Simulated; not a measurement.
System: Ba(111).

The cell holds 11 atoms: 11 Ba. Its edges and angles: a = 7.099 Å, b = 7.099 Å, c = 32.491 Å, α = 90.0°, β = 90.0°, γ = 60.0°. Vacuum lies along c.

```xyz
11
Lattice="7.0994 0.0000 0.0000 3.5497 6.1482 0.0000 0.0000 0.0000 32.4915" Properties=species:S:1:pos:R:3
Ba    7.0994    4.0988    9.0000
Ba    0.0000    0.0000   10.4491
Ba    3.5497    2.0494   11.8983
Ba    7.0994    4.0988   13.3474
Ba    0.0000    0.0000   14.7966
Ba    3.5497    2.0494   16.2457
Ba    7.0994    4.0988   17.6949
Ba    0.0000    0.0000   19.1440
Ba    3.5497    2.0494   20.5932
Ba    7.0994    4.0988   22.0423
Ba    0.0000    0.0000   23.4915
```

Computed with an electronic-structure code: plane-wave DFT, PBE, built-in PAW. Settings: metal Ba, face 111, setting PBE, built-in PAW (420 eV).

Running mean over 1.449 Å of the planar mean; the ramp of the sawtooth is left out.

Question: Give the electron's electrostatic potential energy less the Fermi level against z at this level of theory.

In the vacuum the potential turns flat, and its height over the Fermi level, 2.39 eV, is the work function of the face beside that plateau.

Table of electron's electrostatic potential energy less the Fermi level by z:

```
z (Å)  electron's electrostatic potential energy less the Fermi level (eV)
  3.5                                                                 2.39
  4.0                                                                 2.39
  4.5                                                                 2.39
  5.0                                                                 2.38
  5.5                                                                 2.35
  6.0                                                                 2.30
  6.5                                                                 2.19
  7.0                                                                 1.95
  7.5                                                                 1.37
  8.0                                                                0.183
  8.5                                                                -1.28
  9.0                                                                -2.46
  9.5                                                                -2.99
 10.0                                                                -3.09
 10.5                                                                -3.03
 11.0                                                                -2.94
 11.5                                                                -2.87
 12.0                                                                -2.85
 12.5                                                                -2.86
 13.0                                                                -2.88
 13.5                                                                -2.90
 14.0                                                                -2.92
 14.5                                                                -2.92
 15.0                                                                -2.93
 15.5                                                                -2.93
 16.0                                                                -2.93
 16.5                                                                -2.93
 17.0                                                                -2.93
 17.5                                                                -2.93
 18.0                                                                -2.92
 18.5                                                                -2.92
 19.0                                                                -2.90
 19.5                                                                -2.88
 20.0                                                                -2.86
 20.5                                                                -2.85
 21.0                                                                -2.87
 21.5                                                                -2.94
 22.0                                                                -3.03
 22.5                                                                -3.09
 23.0                                                                -2.99
 23.5                                                                -2.45
 24.0                                                                -1.26
 24.5                                                                0.207
 25.0                                                                 1.38
 25.5                                                                 1.95
 26.0                                                                 2.20
 26.5                                                                 2.30
 27.0                                                                 2.35
 27.5                                                                 2.38
 28.0                                                                 2.39
 28.5                                                                 2.39
 29.0                                                                 2.39
```

Wall times in the study that this comes from, which may hold more runs than are used here (Ba, 11 atoms, k-mesh 7×7×1), all on 4 threads of Arm Neoverse N1, shared host:

| run | level | cutoff | wall time |
| --- | --- | --- | --- |
| SCF | PBE | 420 eV | 2.2 min |
| SCF | LDA | 420 eV | 2.1 min |
| SCF | PBEsol | 420 eV | 2.1 min |
| SCF | RPBE | 420 eV | 2.2 min |
| SCF | r2SCAN | 500 eV | 4.3 min |
| SCF | PBE | 660 eV | 4 min |
| SCF | PBE | 770 eV | 5.2 min |
| SCF | LDA | 770 eV | 5 min |
| relaxation of atoms | PBE | 420 eV | 4.9 min |
| SCF | PBE, spin-orbit | 420 eV | 26 min |

[Logs are printed without paths, hosts, clocks, repeated set-up lines and the standing remarks that a program may print on its own settings, such as how far it seeks lower states.]

[Hosts, paths, dates, database ids (printed as entryN), source tags and the programs' standing remarks are cut or masked in the printed files.]

[Maps of the electrostatic potential energy from the program leave out the sawtooth potential of an applied field or a dipole correction, so their vacuum need not be flat; planar profiles and work functions include it.]
